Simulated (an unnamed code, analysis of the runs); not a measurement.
# Conductance against twist: 4,4'-biphenylene with amine ends, rings twisted by 0 degrees, between Au (111) faces with adatoms, and onwards, part 2 of 3

Wanted: G at twists from flat to perpendicular.

unnamed code; DFT PBE, plane waves, PAW; transmission of a junction between electrodes.

So far, conductance of the junction (G₀): step 2 (the open system, twist 0 degree) 0.0129; step 4 (twist 20 degree) 0.0118.

## Step 6: Transmission, twist 40 degree

This step: DFT PBE, plane waves, PAW; transmission of a junction between electrodes (unnamed code).

One ring is turned to 40°, with its anchor, and the junction is built anew at the same bond lengths.

The cell differs from the one that the last finished run ended in (c 32.825 → 32.748 Å).

input.yaml reads:

```yaml
crystal:
  lattice:
    - [8.8246926292, 0.0, 0.0]
    - [4.4123463146, 7.6424079975, 0.0]
    - [0.0, 0.0, 32.748112678]
  atoms:
    - { symbol: Au, position: [0.722222222, 0.722222222, 0.0] }
    - { symbol: Au, position: [0.722222222, 0.055555556, 0.0] }
    - { symbol: Au, position: [0.722222222, 0.388888889, 0.0] }
    - { symbol: Au, position: [0.055555556, 0.722222222, 0.0] }
    - { symbol: Au, position: [0.055555556, 0.055555556, 0.0] }
    - { symbol: Au, position: [0.055555556, 0.388888889, 0.0] }
    - { symbol: Au, position: [0.388888889, 0.722222222, 0.0] }
    - { symbol: Au, position: [0.388888889, 0.055555556, 0.0] }
    - { symbol: Au, position: [0.388888889, 0.388888889, 0.0] }
    - { symbol: Au, position: [0.833333333, 0.833333333, 0.073340932] }
    - { symbol: Au, position: [0.833333333, 0.166666667, 0.073340932] }
    - { symbol: Au, position: [0.833333333, 0.5, 0.073340932] }
    - { symbol: Au, position: [0.166666667, 0.833333333, 0.073340932] }
    - { symbol: Au, position: [0.166666667, 0.166666667, 0.073340932] }
    - { symbol: Au, position: [0.166666667, 0.5, 0.073340932] }
    - { symbol: Au, position: [0.5, 0.833333333, 0.073340932] }
    - { symbol: Au, position: [0.5, 0.166666667, 0.073340932] }
    - { symbol: Au, position: [0.5, 0.5, 0.073340932] }
    - { symbol: Au, position: [0.944444444, 0.944444444, 0.146681865] }
    - { symbol: Au, position: [0.944444444, 0.277777778, 0.146681865] }
    - { symbol: Au, position: [0.944444444, 0.611111111, 0.146681865] }
    - { symbol: Au, position: [0.277777778, 0.944444444, 0.146681865] }
    - { symbol: Au, position: [0.277777778, 0.277777778, 0.146681865] }
    - { symbol: Au, position: [0.277777778, 0.611111111, 0.146681865] }
    - { symbol: Au, position: [0.611111111, 0.944444444, 0.146681865] }
    - { symbol: Au, position: [0.611111111, 0.277777778, 0.146681865] }
    - { symbol: Au, position: [0.611111111, 0.611111111, 0.146681865] }
    - { symbol: Au, position: [0.055555556, 0.055555556, 0.220022797] }
    - { symbol: Au, position: [0.055555556, 0.388888889, 0.220022797] }
    - { symbol: Au, position: [0.055555556, 0.722222222, 0.220022797] }
[... 7 lines left out ...]
    - { symbol: "N", position: [0.248032364, 0.622539647, 0.32163546] }
    - { symbol: C, position: [0.295367252, 0.621774356, 0.36244587] }
    - { symbol: C, position: [0.319755427, 0.755957467, 0.377476466] }
    - { symbol: C, position: [0.381838816, 0.748639167, 0.417190305] }
    - { symbol: C, position: [0.426743759, 0.603883924, 0.44246868] }
    - { symbol: C, position: [0.409322197, 0.466021456, 0.426400153] }
    - { symbol: C, position: [0.347017912, 0.473912634, 0.386684934] }
    - { symbol: C, position: [0.492247032, 0.596088959, 0.48419031] }
    - { symbol: C, position: [0.628787545, 0.439904785, 0.500258849] }
    - { symbol: C, position: [0.690685721, 0.433015632, 0.539974082] }
    - { symbol: C, position: [0.621702338, 0.582939971, 0.564213158] }
    - { symbol: C, position: [0.4806214, 0.736814122, 0.549182568] }
    - { symbol: C, position: [0.418478813, 0.744278821, 0.509468711] }
    - { symbol: "N", position: [0.673180798, 0.571946381, 0.605023578] }
    - { symbol: H, position: [0.194649078, 0.54589029, 0.316151579] }
    - { symbol: H, position: [0.175463972, 0.744293981, 0.309660702] }
    - { symbol: H, position: [0.290835178, 0.86801759, 0.358408236] }
    - { symbol: H, position: [0.398094446, 0.856226621, 0.428012923] }
    - { symbol: H, position: [0.444374506, 0.35039265, 0.444786677] }
    - { symbol: H, position: [0.338879205, 0.362983087, 0.374981413] }
    - { symbol: H, position: [0.688612582, 0.321328045, 0.481872315] }
    - { symbol: H, position: [0.794076348, 0.308813789, 0.551677655] }
    - { symbol: H, position: [0.417081011, 0.85299411, 0.568250793] }
    - { symbol: H, position: [0.308993538, 0.866829601, 0.498646092] }
    - { symbol: H, position: [0.797218935, 0.474183638, 0.610507423] }
    - { symbol: H, position: [0.649457842, 0.687888003, 0.616998372] }
[... 29 lines left out ...]
    - { symbol: Au, position: [0.611111111, 0.944444444, 0.926659068] }
    - { symbol: Au, position: [0.611111111, 0.277777778, 0.926659068] }
    - { symbol: Au, position: [0.944444444, 0.611111111, 0.926659068] }
    - { symbol: Au, position: [0.944444444, 0.944444444, 0.926659068] }
    - { symbol: Au, position: [0.944444444, 0.277777778, 0.926659068] }
    - { symbol: Au, position: [0.277777778, 0.611111111, 0.926659068] }
    - { symbol: Au, position: [0.277777778, 0.944444444, 0.926659068] }
    - { symbol: Au, position: [0.277777778, 0.277777778, 0.926659068] }
kpoints:
  mp_grid: { grid: [4, 4, 1] }
scf:
  occupations: { method: fermi_dirac, width: 0.1 }
hamiltonian:
  xc: pbe
output:
  transmission: { leads: [[91, 0]], e_range: [-0.7, 0.7], de: 0.035, kmesh: [4, 4] }
  dos: { projected: true, e_range: [-5, 4] }
  write_potential: true
  write_density: true
  volumetric_format: npy
```

The run is started by

```console
$ dft run input.yaml --threads 16 --pin off --max-ram 61440MiB --backend cuda --events-out ev --progress --plain --runs-dir out --max-vram 78GiB
```

Wall time 3.6 min (1 × NVIDIA GB200 with 16 threads of Arm Neoverse V2, shared host); peak memory 18 GiB; 27 min of CPU time.

The transmission, one spin by energy, zero at the Fermi level:

energy (eV), transmission, one spin and a bar:
```
   -0.700     0.0725 ##############################
   -0.630     0.0567 #######################
   -0.560     0.0490 ####################
   -0.490     0.0331 #############
   -0.420     0.0222 #########
   -0.350     0.0174 ######
   -0.315     0.0159 ######
   -0.245     0.0136 #####
   -0.175     0.0118 ####
   -0.105     0.0103 ###
   -0.035     0.0090 ###
    0.000     0.0084 ###
    0.035     0.0080 ##
    0.105     0.0072 ##
    0.175     0.0067 ##
    0.210     0.0073 ##
    0.245     0.0043 #
    0.315     0.0034 
    0.350     0.0032 
    0.420     0.0029 
    0.490     0.0027 
    0.560     0.0025 
    0.630     0.0024 
    0.700     0.0023
```

The conductance is 0.00851 G₀. The conductance is 0.72 times that of the last run that gave one. The lead's Hamiltonian steps by 26.9 meV, which the program calls too much for a lead. The largest term of the program's error estimate is 188 %, from band edges of the leads and from resonances.

## Step 7: Landauer integrals

This step: Landauer integrals over the computed T(E), interpolated linearly between its energies (analysis of the runs above).

T(E) held rigid; rough near sharp steps of T(E). Conductance at 300 K against shift of the leads' level:

| shift of the leads' level (eV) | conductance at 300 K (G₀) |
| --- | --- |
| -0.350 | 0.0180 |
| -0.300 | 0.0156 |
| -0.250 | 0.0138 |
| -0.200 | 0.0124 |
| -0.150 | 0.0113 |
| -0.100 | 0.0102 |
| -0.050 | 0.00931 |
| 0.000 | 0.00851 |
| 0.050 | 0.00784 |
| 0.100 | 0.00730 |
| 0.150 | 0.00687 |
| 0.200 | 0.00626 |
| 0.250 | 0.00488 |
| 0.300 | 0.00378 |
| 0.350 | 0.00326 |

The thermopower is 12.6 μV/K. The Lorenz ratio is 1.01, where the Wiedemann-Franz law gives 1. These values rest on a semilocal level alignment and on the mesh across the current. Moving the level by up to 0.1 eV either way gives 10.0 to 14 μV/K.

## Step 8: Transmission between the leads, twist 60 degree

This step: DFT PBE, plane waves, PAW; transmission of a junction between electrodes (unnamed code).

One ring is turned to 60°, with its anchor, and the junction is built anew at the same bond lengths.

The cell differs from the one that the last finished run ended in (c 32.748 → 32.629 Å).

input.yaml reads:

```yaml
crystal:
  lattice:
    - [8.8246926292, 0.0, 0.0]
    - [4.4123463146, 7.6424079975, 0.0]
    - [0.0, 0.0, 32.629020272]
  atoms:
    - { symbol: Au, position: [0.722222222, 0.722222222, 0.0] }
    - { symbol: Au, position: [0.722222222, 0.055555556, 0.0] }
    - { symbol: Au, position: [0.722222222, 0.388888889, 0.0] }
    - { symbol: Au, position: [0.055555556, 0.722222222, 0.0] }
    - { symbol: Au, position: [0.055555556, 0.055555556, 0.0] }
    - { symbol: Au, position: [0.055555556, 0.388888889, 0.0] }
    - { symbol: Au, position: [0.388888889, 0.722222222, 0.0] }
    - { symbol: Au, position: [0.388888889, 0.055555556, 0.0] }
    - { symbol: Au, position: [0.388888889, 0.388888889, 0.0] }
    - { symbol: Au, position: [0.833333333, 0.833333333, 0.073608619] }
    - { symbol: Au, position: [0.833333333, 0.166666667, 0.073608619] }
    - { symbol: Au, position: [0.833333333, 0.5, 0.073608619] }
    - { symbol: Au, position: [0.166666667, 0.833333333, 0.073608619] }
    - { symbol: Au, position: [0.166666667, 0.166666667, 0.073608619] }
    - { symbol: Au, position: [0.166666667, 0.5, 0.073608619] }
    - { symbol: Au, position: [0.5, 0.833333333, 0.073608619] }
    - { symbol: Au, position: [0.5, 0.166666667, 0.073608619] }
    - { symbol: Au, position: [0.5, 0.5, 0.073608619] }
    - { symbol: Au, position: [0.944444444, 0.944444444, 0.147217238] }
    - { symbol: Au, position: [0.944444444, 0.277777778, 0.147217238] }
    - { symbol: Au, position: [0.944444444, 0.611111111, 0.147217238] }
    - { symbol: Au, position: [0.277777778, 0.944444444, 0.147217238] }
    - { symbol: Au, position: [0.277777778, 0.277777778, 0.147217238] }
    - { symbol: Au, position: [0.277777778, 0.611111111, 0.147217238] }
    - { symbol: Au, position: [0.611111111, 0.944444444, 0.147217238] }
    - { symbol: Au, position: [0.611111111, 0.277777778, 0.147217238] }
    - { symbol: Au, position: [0.611111111, 0.611111111, 0.147217238] }
    - { symbol: Au, position: [0.055555556, 0.055555556, 0.220825857] }
    - { symbol: Au, position: [0.055555556, 0.388888889, 0.220825857] }
    - { symbol: Au, position: [0.055555556, 0.722222222, 0.220825857] }
[... 7 lines left out ...]
    - { symbol: "N", position: [0.240728215, 0.631240934, 0.319612041] }
    - { symbol: C, position: [0.278675472, 0.641568518, 0.360808585] }
    - { symbol: C, position: [0.299824023, 0.779610507, 0.374496181] }
    - { symbol: C, position: [0.352751429, 0.783107529, 0.414770238] }
    - { symbol: C, position: [0.391593795, 0.645479817, 0.442038997] }
    - { symbol: C, position: [0.377639535, 0.503487401, 0.427401672] }
    - { symbol: C, position: [0.32449263, 0.500561773, 0.387118193] }
    - { symbol: C, position: [0.447477844, 0.649047303, 0.484352305] }
    - { symbol: C, position: [0.610429882, 0.518348006, 0.498989645] }
    - { symbol: C, position: [0.663083432, 0.52217625, 0.539273135] }
    - { symbol: C, position: [0.55691429, 0.659330292, 0.565582749] }
    - { symbol: C, position: [0.391424327, 0.785457839, 0.551895157] }
    - { symbol: C, position: [0.338372139, 0.782189399, 0.511621083] }
    - { symbol: "N", position: [0.603209097, 0.654380529, 0.606779304] }
    - { symbol: H, position: [0.188508199, 0.553205539, 0.314629687] }
    - { symbol: H, position: [0.171150782, 0.749498049, 0.305737494] }
    - { symbol: H, position: [0.275478681, 0.886292058, 0.353927726] }
    - { symbol: H, position: [0.366693317, 0.893453953, 0.424491871] }
    - { symbol: H, position: [0.408263627, 0.393062004, 0.447370125] }
    - { symbol: H, position: [0.318859198, 0.386644841, 0.376608085] }
    - { symbol: H, position: [0.698475121, 0.411588263, 0.479021186] }
    - { symbol: H, position: [0.78862876, 0.416633107, 0.549783292] }
    - { symbol: H, position: [0.301476968, 0.887951599, 0.572463604] }
    - { symbol: H, position: [0.208848465, 0.883377404, 0.501899444] }
    - { symbol: H, position: [0.734311408, 0.588047887, 0.611761624] }
    - { symbol: H, position: [0.543221363, 0.773249752, 0.620653883] }
[... 29 lines left out ...]
    - { symbol: Au, position: [0.611111111, 0.944444444, 0.926391381] }
    - { symbol: Au, position: [0.611111111, 0.277777778, 0.926391381] }
    - { symbol: Au, position: [0.944444444, 0.611111111, 0.926391381] }
    - { symbol: Au, position: [0.944444444, 0.944444444, 0.926391381] }
    - { symbol: Au, position: [0.944444444, 0.277777778, 0.926391381] }
    - { symbol: Au, position: [0.277777778, 0.611111111, 0.926391381] }
    - { symbol: Au, position: [0.277777778, 0.944444444, 0.926391381] }
    - { symbol: Au, position: [0.277777778, 0.277777778, 0.926391381] }
kpoints:
  mp_grid: { grid: [4, 4, 1] }
scf:
  occupations: { method: fermi_dirac, width: 0.1 }
hamiltonian:
  xc: pbe
output:
  transmission: { leads: [[91, 0]], e_range: [-0.7, 0.7], de: 0.035, kmesh: [4, 4] }
  dos: { projected: true, e_range: [-5, 4] }
  write_potential: true
  write_density: true
  volumetric_format: npy
```

Wall time 4 min (1 × NVIDIA GB200 with 16 threads); peak memory 18 GiB; 29 min of CPU time.

The conductance is 0.00423 G₀. The conductance is 0.50 times that of the last run that gave one. The lead's Hamiltonian steps by 24.1 meV, which the program lets pass, though it counts in the error estimate. The largest term of the program's error estimate is 34 %, from band edges of the leads and from resonances.

## Step 9: Conductance and thermopower from T(E)

This step: Landauer integrals over the computed T(E), interpolated linearly between its energies (analysis of the runs above).

The thermopower is 13.9 μV/K. The Lorenz ratio is 1.01, where the Wiedemann-Franz law gives 1. These values rest on a semilocal level alignment and on the mesh across the current. Moving the level by up to 0.1 eV either way gives 11 to 15 μV/K.

## Step 10: Transmission, twist 75 degree

This step: DFT PBE, plane waves, PAW; transmission of a junction between electrodes (unnamed code).

One ring is turned to 75°, with its anchor, and the junction is built anew at the same bond lengths.

The cell differs from the one that the last finished run ended in (c 32.629 → 32.520 Å).

input.yaml reads:

```yaml
crystal:
  lattice:
    - [8.8246926292, 0.0, 0.0]
    - [4.4123463146, 7.6424079975, 0.0]
    - [0.0, 0.0, 32.5197004435]
  atoms:
    - { symbol: Au, position: [0.722222222, 0.722222222, 0.0] }
    - { symbol: Au, position: [0.722222222, 0.055555556, 0.0] }
    - { symbol: Au, position: [0.722222222, 0.388888889, 0.0] }
    - { symbol: Au, position: [0.055555556, 0.722222222, 0.0] }
    - { symbol: Au, position: [0.055555556, 0.055555556, 0.0] }
    - { symbol: Au, position: [0.055555556, 0.388888889, 0.0] }
    - { symbol: Au, position: [0.388888889, 0.722222222, 0.0] }
    - { symbol: Au, position: [0.388888889, 0.055555556, 0.0] }
    - { symbol: Au, position: [0.388888889, 0.388888889, 0.0] }
    - { symbol: Au, position: [0.833333333, 0.833333333, 0.073856065] }
    - { symbol: Au, position: [0.833333333, 0.166666667, 0.073856065] }
    - { symbol: Au, position: [0.833333333, 0.5, 0.073856065] }
    - { symbol: Au, position: [0.166666667, 0.833333333, 0.073856065] }
    - { symbol: Au, position: [0.166666667, 0.166666667, 0.073856065] }
    - { symbol: Au, position: [0.166666667, 0.5, 0.073856065] }
    - { symbol: Au, position: [0.5, 0.833333333, 0.073856065] }
    - { symbol: Au, position: [0.5, 0.166666667, 0.073856065] }
    - { symbol: Au, position: [0.5, 0.5, 0.073856065] }
    - { symbol: Au, position: [0.944444444, 0.944444444, 0.147712131] }
    - { symbol: Au, position: [0.944444444, 0.277777778, 0.147712131] }
    - { symbol: Au, position: [0.944444444, 0.611111111, 0.147712131] }
    - { symbol: Au, position: [0.277777778, 0.944444444, 0.147712131] }
    - { symbol: Au, position: [0.277777778, 0.277777778, 0.147712131] }
    - { symbol: Au, position: [0.277777778, 0.611111111, 0.147712131] }
    - { symbol: Au, position: [0.611111111, 0.944444444, 0.147712131] }
    - { symbol: Au, position: [0.611111111, 0.277777778, 0.147712131] }
    - { symbol: Au, position: [0.611111111, 0.611111111, 0.147712131] }
    - { symbol: Au, position: [0.055555556, 0.055555556, 0.221568196] }
    - { symbol: Au, position: [0.055555556, 0.388888889, 0.221568196] }
    - { symbol: Au, position: [0.055555556, 0.722222222, 0.221568196] }
[... 7 lines left out ...]
    - { symbol: "N", position: [0.234817519, 0.635900499, 0.317718746] }
    - { symbol: C, position: [0.26426178, 0.653373953, 0.359277445] }
    - { symbol: C, position: [0.282441759, 0.793850285, 0.372475886] }
    - { symbol: C, position: [0.327037104, 0.804366379, 0.413275541] }
    - { symbol: C, position: [0.360367788, 0.671455074, 0.441637691] }
    - { symbol: C, position: [0.349568537, 0.526880401, 0.427570389] }
    - { symbol: C, position: [0.30475543, 0.516933773, 0.386756476] }
    - { symbol: C, position: [0.407497538, 0.682397622, 0.484506164] }
    - { symbol: C, position: [0.580056822, 0.580394819, 0.498573481] }
    - { symbol: C, position: [0.624348362, 0.591136252, 0.539387402] }
    - { symbol: C, position: [0.498783987, 0.707824801, 0.566866436] }
    - { symbol: C, position: [0.325461534, 0.803838349, 0.553667996] }
    - { symbol: C, position: [0.280681851, 0.793603429, 0.512868325] }
    - { symbol: "N", position: [0.540339841, 0.706836147, 0.608425147] }
    - { symbol: H, position: [0.183777427, 0.556871417, 0.312667445] }
    - { symbol: H, position: [0.16807931, 0.751661736, 0.302608483] }
    - { symbol: H, position: [0.262242963, 0.896986214, 0.3511113] }
    - { symbol: H, position: [0.338860482, 0.916443154, 0.422577839] }
    - { symbol: H, position: [0.376162238, 0.419910658, 0.44840752] }
    - { symbol: H, position: [0.301391758, 0.4011688, 0.376754683] }
    - { symbol: H, position: [0.682290932, 0.490987231, 0.477736347] }
    - { symbol: H, position: [0.758634513, 0.507330266, 0.54938924] }
    - { symbol: H, position: [0.222888321, 0.88784876, 0.575032574] }
    - { symbol: H, position: [0.144371718, 0.871286747, 0.503566021] }
    - { symbol: H, position: [0.667870654, 0.669267442, 0.613476415] }
    - { symbol: H, position: [0.457627397, 0.818888417, 0.623535439] }
[... 29 lines left out ...]
    - { symbol: Au, position: [0.611111111, 0.944444444, 0.926143935] }
    - { symbol: Au, position: [0.611111111, 0.277777778, 0.926143935] }
    - { symbol: Au, position: [0.944444444, 0.611111111, 0.926143935] }
    - { symbol: Au, position: [0.944444444, 0.944444444, 0.926143935] }
    - { symbol: Au, position: [0.944444444, 0.277777778, 0.926143935] }
    - { symbol: Au, position: [0.277777778, 0.611111111, 0.926143935] }
    - { symbol: Au, position: [0.277777778, 0.944444444, 0.926143935] }
    - { symbol: Au, position: [0.277777778, 0.277777778, 0.926143935] }
kpoints:
  mp_grid: { grid: [4, 4, 1] }
scf:
  occupations: { method: fermi_dirac, width: 0.1 }
hamiltonian:
  xc: pbe
output:
  transmission: { leads: [[91, 0]], e_range: [-0.7, 0.7], de: 0.035, kmesh: [4, 4] }
  dos: { projected: true, e_range: [-5, 4] }
  write_potential: true
  write_density: true
  volumetric_format: npy
```

The job ended after 8.9 min (1 × NVIDIA GB200 with 16 threads; peak memory 18 GiB; 85 min of CPU time).

Transmission, one spin against energy, zero at the Fermi level:

| energy (eV) | transmission, one spin |
| --- | --- |
| -0.700 | 0.0140 |
| -0.630 | 0.0109 |
| -0.560 | 0.00964 |
| -0.490 | 0.00607 |
| -0.420 | 0.00397 |
| -0.350 | 0.00305 |
| -0.315 | 0.00276 |
| -0.245 | 0.00232 |
| -0.175 | 0.00198 |
| -0.105 | 0.00170 |
| -0.035 | 0.00146 |
| 0.000 | 0.00136 |
| 0.035 | 0.00127 |
| 0.105 | 0.00112 |
| 0.175 | 0.00102 |
| 0.210 | 0.00112 |
| 0.245 | 6.4e-4 |
| 0.315 | 4.9e-4 |
| 0.350 | 4.6e-4 |
| 0.420 | 4.0e-4 |
| 0.490 | 3.6e-4 |
| 0.560 | 3.3e-4 |
| 0.630 | 3.1e-4 |
| 0.700 | 3.0e-4 |

The conductance is 0.00137 G₀. The conductance is 0.32 times that of the last run that gave one. The lead's Hamiltonian steps by 22.7 meV, which the program lets pass, though it counts in the error estimate. The largest term of the program's error estimate is 83 %, from band edges of the leads and from resonances.

## Step 11: Conductance and thermopower from T(E)

This step: Landauer integrals over the computed T(E), interpolated linearly between its energies (analysis of the runs above).

The thermopower is 14.7 μV/K. The Lorenz ratio is 1.01, where the Wiedemann-Franz law gives 1. These values rest on a semilocal level alignment and on the mesh across the current. Moving the level by up to 0.1 eV either way gives 12 to 16 μV/K.

[end of part 2 of 3]

[Logs are printed without paths, hosts, clocks, repeated set-up lines and the standing remarks that a program may print on its own settings, such as how far it seeks lower states.]

[Hosts, paths, dates, database ids (printed as entryN), source tags and the programs' standing remarks are cut or masked in the printed files.]
